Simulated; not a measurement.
**Changing one interface of NiSi2/Si/NiSi2**

The clean NiSi2/Si/NiSi2 junction against two with a changed interface. Both electrodes are NiSi2 fluorite(111) turned by 180 degrees (type B); the barrier is Si diamond(111) (whole bilayers). In the first transport cell, after relaxation, the nearest pair of electrode and barrier is Si–Si at 2.37 Å, along the normal, at the lower face and Si–Si at 2.37 Å, along the normal, at the upper one. Added layers are forced onto the same net, whatever their own spacing. All share a net of side 3.854 Å, which strains the lower electrode by +0.4 % and the barrier by -0.4 %, against typed lattice constants near PBE's. The first steps treat the bulk electrodes alone.

Method: PBE DFT, plane waves, PAW files, in the first sound run; inputs show where later runs differ.

## Step 1: The structure

Symmetry: R-3m, No. 166, trigonal system. Conventional cell: a = 3.854 Å, b = 3.854 Å, c = 9.380 Å, α = 90.00°, β = 90.00°, γ = 120.00°. Si has 4 Ni at 2.35 to 2.36 Å nearest. Nearest to Ni lie 8 Si at 2.35 to 2.36 Å. Farther neighbours are not listed.

## Step 2: The strained electrode

The electrode is held to the junction's net and relaxed along the normal; its spacing is used for the ideal lead layers.

input.yaml reads:

```yaml
crystal:
  lattice:
    - [3.854, 0.0, 0.0]
    - [-1.927, 3.3376619062, 0.0]
    - [0.0, 0.0, 9.3803275766]
  atoms:
    - { symbol: Si, position: [0.0, 0.0, 0.0] }
    - { symbol: Ni, position: [0.6666666667, 0.3333333333, 0.0833333333] }
    - { symbol: Si, position: [0.3333333333, 0.6666666667, 0.1666666667] }
    - { symbol: Si, position: [0.6666666667, 0.3333333333, 0.3333333333] }
    - { symbol: Ni, position: [0.3333333333, 0.6666666667, 0.4166666667] }
    - { symbol: Si, position: [0.0, 0.0, 0.5] }
    - { symbol: Si, position: [0.3333333333, 0.6666666667, 0.6666666667] }
    - { symbol: Ni, position: [0.0, 0.0, 0.75] }
    - { symbol: Si, position: [0.6666666667, 0.3333333333, 0.8333333333] }
kpoints:
  mp_grid: { grid: [12, 12, 3] }
scf:
  occupations: { method: fermi_dirac, width: 0.1 }
  max_iter: 150
hamiltonian:
  xc: pbe
relax:
  f_tol: 0.01
  max_steps: 40
  cell: { fix: [a, b, angles] }
```

On the command line:

```sh
$ dft run input.yaml --threads 8 --pin off --max-ram 24576MiB --backend cpu --events-out ev --progress --plain --runs-dir out
```

Numbers of over 12 decimals in the logs are rounded to 6 here.

Log:

```text
Engine: dft, aarch64-unknown-linux-gnu
Pseudopotentials: kind: paw
Pseudopotential: Si, paw, valence charge 4, recommended cutoff 420 eV (normal), Si.paw
Pseudopotential: Ni, paw, valence charge 18, recommended cutoff 420 eV (normal), Ni.paw
Functional definition: PBE
  parameter kappa = 0.804
  parameter beta = 0.066725
  exchange = pbe_x(kappa = kappa, mu = beta*pi^2/3)
  correlation = pbe_c(beta = beta)
Crystal: 9 atoms, lattice volume = 120.662 Å³
Basis set: ecut = 420 eV, 2299 PW (Γ), exchange–correlation on 54×54×128 points (8 copies of the dense FFT grid, shifted against one another)
Bands: 48, of which v1, the nominal top of the filled ones, is band 39 counted from 1 (38 counted from 0)
Symmetry: 36 space group operations
Space group: R-3m (ITA 166), of the structure as read, at distance tolerance 4.9e-5 Å
k-points: 50 of 432
Non-local potential: Si, projectors of the file, l = 0: 2, l = 1: 2, l = 2: 2
Non-local potential: Ni, projectors of the file, l = 0: 3, l = 1: 2, l = 2: 3, l = 3: 1
PAW form: soft (Blöchl's): semilocal exchange-correlation on the pseudo side does not see the compensation charge
PAW one-centre angular grid: Si, 110 points (default); XC on 64 Gauss nodes
PAW one-centre angular grid: Ni, 590 points (default); XC on 64 Gauss nodes
Initial density: superposition of atomic densities (neutral atoms: chi_scale 0, normalization atom), corrected by the library's trained network
Initial wavefunctions: pseudopotential atomic-orbital guess
Functional: x = pbe(κ = 0.804, μ = 0.219515), c = pbe(β = 0.066725)
SCF iter   1: F=—  HF=-21337.248911 eV  |F-HF|=—  |Δ(HF+E_count)|=         —  Δρ=1.03e-2  dr2=9.15e-2  ethr=1.77e-3  ⟨swp⟩=7.6  Hψ=10260  notcnv=0  defer=3
preconditioner: auto → Kerker (q_TF=auto, 2.537 Å⁻¹)  [metal: Δε(μ)=0.023 eV  Ē_g=7.301 eV  σ=0.100 eV  W_gap=0.06  n_scr=36 (ndim 8)  ℏωp=24.8 eV  f_vac=0.000  D(μ)=2.82/eV (n_scr^D=24)]
SCF iter   2: F=—  HF=-21337.240491 eV  |F-HF|=—  |Δ(HF+E_count)|=   8.42e-3  Δρ=4.20e-3  dr2=1.85e-2  ethr=1.17e-4  ⟨swp⟩=2.0  Hψ=2998  notcnv=0  defer=3
SCF iter   3: F=—  HF=-21337.238558 eV  |F-HF|=—  |Δ(HF+E_count)|=   1.93e-3  Δρ=5.35e-4  dr2=2.57e-4  ethr=2.37e-5  ⟨swp⟩=1.4  Hψ=2630  notcnv=0  defer=5
SCF iter   4: F=—  HF=-21337.238705 eV  |F-HF|=—  |Δ(HF+E_count)|=   1.47e-4  Δρ=1.94e-4  dr2=6.11e-5  ethr=3.30e-7  ⟨swp⟩=2.0  Hψ=4316  notcnv=0  defer=5
SCF iter   5: F=—  HF=-21337.238692 eV  |F-HF|=—  |Δ(HF+E_count)|=   1.30e-5  Δρ=2.13e-4  dr2=3.85e-5  ethr=7.84e-8  ⟨swp⟩=2.0  Hψ=3724  notcnv=0  defer=5
SCF iter   6: F=—  HF=-21337.238694 eV  |F-HF|=—  |Δ(HF+E_count)|=   2.31e-6  Δρ=5.98e-5  dr2=4.48e-6  ethr=4.94e-8  ⟨swp⟩=2.1  Hψ=3390  notcnv=0  defer=5
SCF iter   7: F=—  HF=-21337.238696 eV  |F-HF|=—  |Δ(HF+E_count)|=   1.81e-6  Δρ=1.18e-5  dr2=2.35e-7  ethr=5.74e-9  ⟨swp⟩=2.0  Hψ=3400  notcnv=0  defer=5
SCF iter   8: F=-21337.238696 eV  HF=-21337.238696 eV  |F-HF|=1.90e-9  |Δ(HF+E_count)|=   1.50e-7  Δρ=2.61e-6  dr2=1.23e-8  ethr=1.28e-10  ⟨swp⟩=4.1  Hψ=8474  notcnv=0
SCF 1 converged in 8 iterations: F = -21337.238696 eV  dr2 = 1.23e-8
  greatest PAW one-centre occupation: 1.000 electrons in one spin orbital (limit 2), on the Ni atom at site 7 (counted from 0), in its partial waves of l = 1
relax step   1: F+E_penalty+E_count = -21337.23869597 eV  Δ(F+E_penalty+E_count) = +0.000e0 eV  max|allowed force component| = 1.656e-2 eV/Å  Δτ_max = 0.0000 Å  P = +0.465 GPa  Ω = 120.662 Å³  fix = [a, b, alpha, beta, gamma]  reactions: a -0.459, b -0.459 GPa  (8 SCF iters, dr2 threshold 1.00e-7 eV, accepted)
Crystal: 9 atoms, lattice volume = 121.235 Å³
Basis set: ecut = 420 eV, 2323 PW (Γ), exchange–correlation on 54×54×128 points (8 copies of the dense FFT grid, shifted against one another)
Initial density: handed on by an earlier stage of this run
Initial wavefunctions: those handed on with the density
iter 1 solved again at ethr=9.19e-7 eV; its pass at ethr=3.10e-3 eV (dr2=7.17e-4 eV) is discarded
SCF iter   1: F=—  HF=-21337.244522 eV  |F-HF|=—  |Δ(HF+E_count)|=         —  Δρ=9.34e-4  dr2=6.14e-4  ethr=9.19e-7  ⟨swp⟩=2.2  Hψ=10909  notcnv=0
preconditioner: auto → Kerker (q_TF=auto, 2.535 Å⁻¹)  [metal: Δε(μ)=0.004 eV  Ē_g=7.295 eV  σ=0.100 eV  W_gap=0.01  n_scr=36 (ndim 8)  ℏωp=24.8 eV  f_vac=0.002  D(μ)=2.77/eV (n_scr^D=24)]
SCF iter   2: F=—  HF=-21337.244393 eV  |F-HF|=—  |Δ(HF+E_count)|=   1.30e-4  Δρ=3.79e-4  dr2=1.30e-4  ethr=7.88e-7  ⟨swp⟩=1.1  Hψ=2482  notcnv=0
SCF iter   3: F=—  HF=-21337.244367 eV  |F-HF|=—  |Δ(HF+E_count)|=   2.56e-5  Δρ=1.73e-4  dr2=3.04e-5  ethr=1.67e-7  ⟨swp⟩=1.3  Hψ=2692  notcnv=0
SCF iter   4: F=—  HF=-21337.244364 eV  |F-HF|=—  |Δ(HF+E_count)|=   3.18e-6  Δρ=8.34e-5  dr2=8.29e-6  ethr=3.89e-8  ⟨swp⟩=2.1  Hψ=3425  notcnv=0
iter 5 did not close the SCF: its close was put off for the readings that it lacked (scf_convergence_deferred on its scf_iter line)
SCF iter   5: F=-21337.244364 eV  HF=-21337.244364 eV  |F-HF|=9.25e-8  |Δ(HF+E_count)|=   3.53e-7  Δρ=1.38e-5  dr2=3.74e-7  ethr=1.06e-8  ⟨swp⟩=2.0  Hψ=3379  notcnv=0
SCF iter   6: F=-21337.244364 eV  HF=-21337.244365 eV  |F-HF|=3.01e-9  |Δ(HF+E_count)|=   1.96e-7  Δρ=6.06e-6  dr2=4.21e-8  ethr=4.80e-10  ⟨swp⟩=2.9  Hψ=8585  notcnv=0
SCF 2 converged in 6 iterations: F = -21337.244364 eV  dr2 = 4.21e-8
relax step   2: F+E_penalty+E_count = -21337.24436450 eV  Δ(F+E_penalty+E_count) = -5.669e-3 eV  max|allowed force component| = 1.014e-2 eV/Å  Δτ_max = 0.0032 Å  P = -0.219 GPa  Ω = 121.235 Å³  energy of the carried Pulay correction = -1.537e-4 eV  fix = [a, b, alpha, beta, gamma]  reactions: a -0.875, b -0.875 GPa  (6 SCF iters, dr2 threshold 9.00e-7 eV, accepted)
Crystal: 9 atoms, lattice volume = 121.735 Å³
Basis set: ecut = 420 eV, 2383 PW (Γ), exchange–correlation on 54×54×128 points (8 copies of the dense FFT grid, shifted against one another)
iter 1 solved again at ethr=7.26e-7 eV; its pass at ethr=3.10e-3 eV (dr2=5.66e-4 eV) is discarded
SCF iter   1: F=—  HF=-21337.246021 eV  |F-HF|=—  |Δ(HF+E_count)|=         —  Δρ=8.07e-4  dr2=4.70e-4  ethr=7.26e-7  ⟨swp⟩=2.1  Hψ=10881  notcnv=0
preconditioner: auto → Kerker (q_TF=auto, 2.533 Å⁻¹)  [metal: Δε(μ)=0.015 eV  Ē_g=7.268 eV  σ=0.100 eV  W_gap=0.04  n_scr=36 (ndim 8)  ℏωp=24.7 eV  f_vac=0.002  D(μ)=2.75/eV (n_scr^D=24)]
SCF iter   2: F=—  HF=-21337.245910 eV  |F-HF|=—  |Δ(HF+E_count)|=   1.11e-4  Δρ=3.27e-4  dr2=1.03e-4  ethr=6.03e-7  ⟨swp⟩=1.1  Hψ=2483  notcnv=0
SCF iter   3: F=—  HF=-21337.245889 eV  |F-HF|=—  |Δ(HF+E_count)|=   2.05e-5  Δρ=1.49e-4  dr2=2.37e-5  ethr=1.33e-7  ⟨swp⟩=1.2  Hψ=2621  notcnv=0
SCF iter   4: F=—  HF=-21337.245887 eV  |F-HF|=—  |Δ(HF+E_count)|=   2.29e-6  Δρ=7.37e-5  dr2=6.55e-6  ethr=3.04e-8  ⟨swp⟩=2.2  Hψ=3488  notcnv=0
iter 5 did not close the SCF: its close was put off for the readings that it lacked (scf_convergence_deferred on its scf_iter line)
SCF iter   5: F=-21337.245887 eV  HF=-21337.245887 eV  |F-HF|=1.07e-7  |Δ(HF+E_count)|=   3.55e-7  Δρ=1.17e-5  dr2=2.83e-7  ethr=8.40e-9  ⟨swp⟩=2.2  Hψ=3550  notcnv=0
SCF iter   6: F=-21337.245887 eV  HF=-21337.245887 eV  |F-HF|=4.76e-9  |Δ(HF+E_count)|=   1.69e-7  Δρ=5.55e-6  dr2=3.38e-8  ethr=3.62e-10  ⟨swp⟩=2.9  Hψ=8368  notcnv=0
SCF 3 converged in 6 iterations: F = -21337.245887 eV  dr2 = 3.38e-8
relax step   3: F+E_penalty+E_count = -21337.24588730 eV  Δ(F+E_penalty+E_count) = -1.523e-3 eV  max|allowed force component| = 2.620e-3 eV/Å  Δτ_max = 0.0025 Å  P = -0.800 GPa  Ω = 121.735 Å³  energy of the carried Pulay correction = -2.876e-4 eV  fix = [a, b, alpha, beta, gamma]  reactions: a -1.216, b -1.216 GPa  (6 SCF iters, dr2 threshold 9.00e-7 eV, accepted)
Initial wavefunctions: pseudopotential atomic-orbital guess (no wavefunctions were taken with the density)
iter 1 solved again at ethr=3.74e-6 eV; its pass at ethr=3.10e-3 eV (dr2=2.92e-3 eV) is discarded
SCF iter   1: F=—  HF=-21337.245701 eV  |F-HF|=—  |Δ(HF+E_count)|=         —  Δρ=2.80e-4  dr2=2.00e-6  ethr=3.74e-6  ⟨swp⟩=2.8  Hψ=15207  notcnv=0
eigensolver tolerance schedule: the retry pair's looser diagonalisation over-reported the residual by 1455.81 of it (diagonalisation noise at an unbounded share of the residual, at the tolerance the schedule requests for it); recorded, not acted on — ethr = c·dr2/N_el stays at c = 1.0e-1
preconditioner: auto → Kerker (q_TF=auto, 2.533 Å⁻¹)  [metal: Δε(μ)=0.016 eV  Ē_g=7.268 eV  σ=0.100 eV  W_gap=0.04  n_scr=36 (ndim 8)  ℏωp=24.7 eV  f_vac=0.002  D(μ)=2.75/eV (n_scr^D=24)]
SCF iter   2: F=—  HF=-21337.246043 eV  |F-HF|=—  |Δ(HF+E_count)|=   3.42e-4  Δρ=1.42e-4  dr2=5.21e-7  ethr=2.57e-9  ⟨swp⟩=2.5  Hψ=4504  notcnv=0
SCF iter   3: F=—  HF=-21337.246178 eV  |F-HF|=—  |Δ(HF+E_count)|=   1.35e-4  Δρ=2.83e-6  dr2=9.56e-9  ethr=6.67e-10  ⟨swp⟩=1.9  Hψ=2532  notcnv=0
SCF iter   4: F=—  HF=-21337.246178 eV  |F-HF|=—  |Δ(HF+E_count)|=   5.87e-9  Δρ=1.53e-6  dr2=2.57e-9  ethr=1.23e-11  ⟨swp⟩=2.1  Hψ=3752  notcnv=0
SCF iter   5: F=—  HF=-21337.246178 eV  |F-HF|=—  |Δ(HF+E_count)|=  9.97e-10  Δρ=6.00e-7  dr2=6.67e-10  ethr=3.29e-12  ⟨swp⟩=2.0  Hψ=3446  notcnv=0
SCF iter   6: F=-21337.246178 eV  HF=-21337.246178 eV  |F-HF|=1.46e-11  |Δ(HF+E_count)|=  4.37e-10  Δρ=9.67e-8  dr2=1.63e-11  ethr=1.00e-12  ⟨swp⟩=3.1  Hψ=9622  notcnv=0
SCF 4 converged in 6 iterations: F = -21337.246178 eV  dr2 = 1.63e-11
relax step   4: F+E_penalty+E_count = -21337.24617818 eV  Δ(F+E_penalty+E_count) = -2.909e-4 eV  max|allowed force component| = 2.582e-3 eV/Å  Δτ_max = 0.0000 Å  P = -0.799 GPa  Ω = 121.735 Å³  fix = [a, b, alpha, beta, gamma]  reactions: a -1.216, b -1.216 GPa  stress off target by 3.51e-2 GPa on what of the cell is left free  SCF on the basis re-selected at this cell (its energy is not comparable with the rows above)  (6 SCF iters)
basis re-selected at this cell: Δ(F+E_penalty+E_count) = -2.909e-4 eV, ΔP = +0.001 GPa vs the last step (what re-selecting the basis moved, of the pressure what is left beyond the Pulay correction that the steps carried, after the strain that the cell walked since its last selection, with what the two solves' SCF thresholds leave and, on support functions, any second-order correction that the steps lacked; it is no m [...]
SCF converged after 6 iterations
Free energy (F): -21337.246178 eV
Harris-Foulkes:  -21337.246178 eV  (|F-HF|=1.46e-11)
Internal energy: -21337.155848 eV  (E = F + TS)
E sigma→0 (E₀):  -21337.201013 eV
Entropy (-TS):   -0.090331 eV (-10.037 meV/atom)
Fermi energy:    12.767247 eV
--- Per-component energies (eV) ---
  E_band       = -1059.234756
  E_kinetic    = 1106.598023
  E_local      = -14823.427026  (includes V_loc(G=0)·N_el)
  E_nonlocal   = 2038.927492
  E_hartree    = 6406.750809
  E_xc         = -595.946714
  E_vxc        = -622.957205  (∫ρ·V_xc dr)
  E_paw        = -7954.448177  (= ΣΔE_a)
  E_vpaw       = -1571.879284  (= ΣTr[D̂ρ^β])
  E_aug_tail   = 0.001510  (compensation charges beyond the density's cutoff)
  E_ewald      = -7515.611764
  E_smearing   = -0.090331  (= −TS)
  E_closure    = -0.000000  (closes the sum)
  Σ components = -21337.246178   (vs F -21337.246178, Δ=0.00e0)
--- Forces (eV/Å), atoms counted from 1 ---
  atom   1  Si     0.00000000     0.00000000     0.00258170
  atom   2  Ni     0.00000000     0.00000000     0.00000000
  atom   3  Si     0.00000000    -0.00000000    -0.00258170
  atom   4  Si     0.00000000     0.00000000     0.00258170
  atom   5  Ni     0.00000000    -0.00000000     0.00000000
  atom   6  Si     0.00000000    -0.00000000    -0.00258170
  atom   7  Si     0.00000000     0.00000000     0.00258170
  atom   8  Ni     0.00000000     0.00000000     0.00000000
  atom   9  Si     0.00000000    -0.00000000    -0.00258170
  max |Σ_I F_I| component: 7.40e-17 eV/Å
--- Stress (GPa, compression-positive) ---
       -1.215921      -0.000000       0.000000
       -0.000000      -1.215921       0.000000
        0.000000       0.000000       0.035052
  P = ⅓ Tr σ = -0.7989 GPa (-7.989 kbar)
--- Relaxed structure (3 steps of the walk, 3 accepted, 1 SCFs on fresh bases) ---
  F+E_penalty+E_count = -21337.24617818 eV   max|allowed force component| = 2.582e-3 eV/Å   (the final SCF, on the basis selected at the relaxed cell)
  cell:  # Å, volume = 121.7349 Å³
    - [3.854000, 0, 0]
    - [-1.927000, 3.337662, 0]
    - [0, 0, 9.463702]
  atoms:
    - { symbol: Si, position: [-1.8736191480402683e-19, 0, -0.000600476] }
    - { symbol: Ni, position: [0.666667, 0.333333, 0.083333] }
    - { symbol: Si, position: [0.333333, 0.666667, 0.167267] }
    - { symbol: Si, position: [0.666667, 0.333333, 0.332733] }
    - { symbol: Ni, position: [0.333333, 0.666667, 0.416667] }
    - { symbol: Si, position: [1.8736191480402685e-19, 0, 0.500600] }
    - { symbol: Si, position: [0.333333, 0.666667, 0.666066] }
    - { symbol: Ni, position: [0, 0, 0.750000] }
    - { symbol: Si, position: [0.666667, 0.333333, 0.833934] }
```

Wall time 9.1 s (8 threads of Arm Neoverse V2, shared host); peak memory 0.71 GiB.

This run has no spin polarisation, although Ni can carry a moment.

Relaxation path:

| step | energy less that of the first step (eV) | largest force component (eV/Å) | pressure (GPa) | volume (Å³) |
| --- | --- | --- | --- | --- |
| 1 | 0.0000 | 0.0166 | 0.47 | 120.66 |
| 2 | -0.0057 | 0.0101 | -0.22 | 121.23 |
| 3 | -0.0072 | 0.0026 | -0.80 | 121.73 |
| 4* | -0.0075 | 0.0026 | -0.80 | 121.73 |

Relaxation steps marked * repeat the geometry before them on a plane-wave basis chosen anew for their cell, so energy and pressure can jump there.

Forces are held to the 36 operations that the run works with; a distortion that breaks them can't arise in this run.

| conventional cell, symmetrised | before | after | change |
| --- | --- | --- | --- |
| a (Å) | 3.854 | 3.854 | +0.0 % |
| b (Å) | 3.854 | 3.854 | +0.0 % |
| c (Å) | 9.380 | 9.464 | +0.9 % |
| volume (Å³/atom) | 13.41 | 13.53 | +0.9 % |

This step gave:

```yaml
free_energy: -21337.2462 eV
fermi_energy: 12.77 eV
pressure: -0.7989 GPa
```

The relaxation ends with a largest force component of 0.0026 eV/Å.

[end of part 1 of 7]

[Logs are printed without paths, hosts, clocks, repeated set-up lines and the standing remarks that a program may print on its own settings, such as how far it seeks lower states.]

[Hosts, paths, dates, database ids (printed as entryN), source tags and the programs' standing remarks are cut or masked in the printed files.]
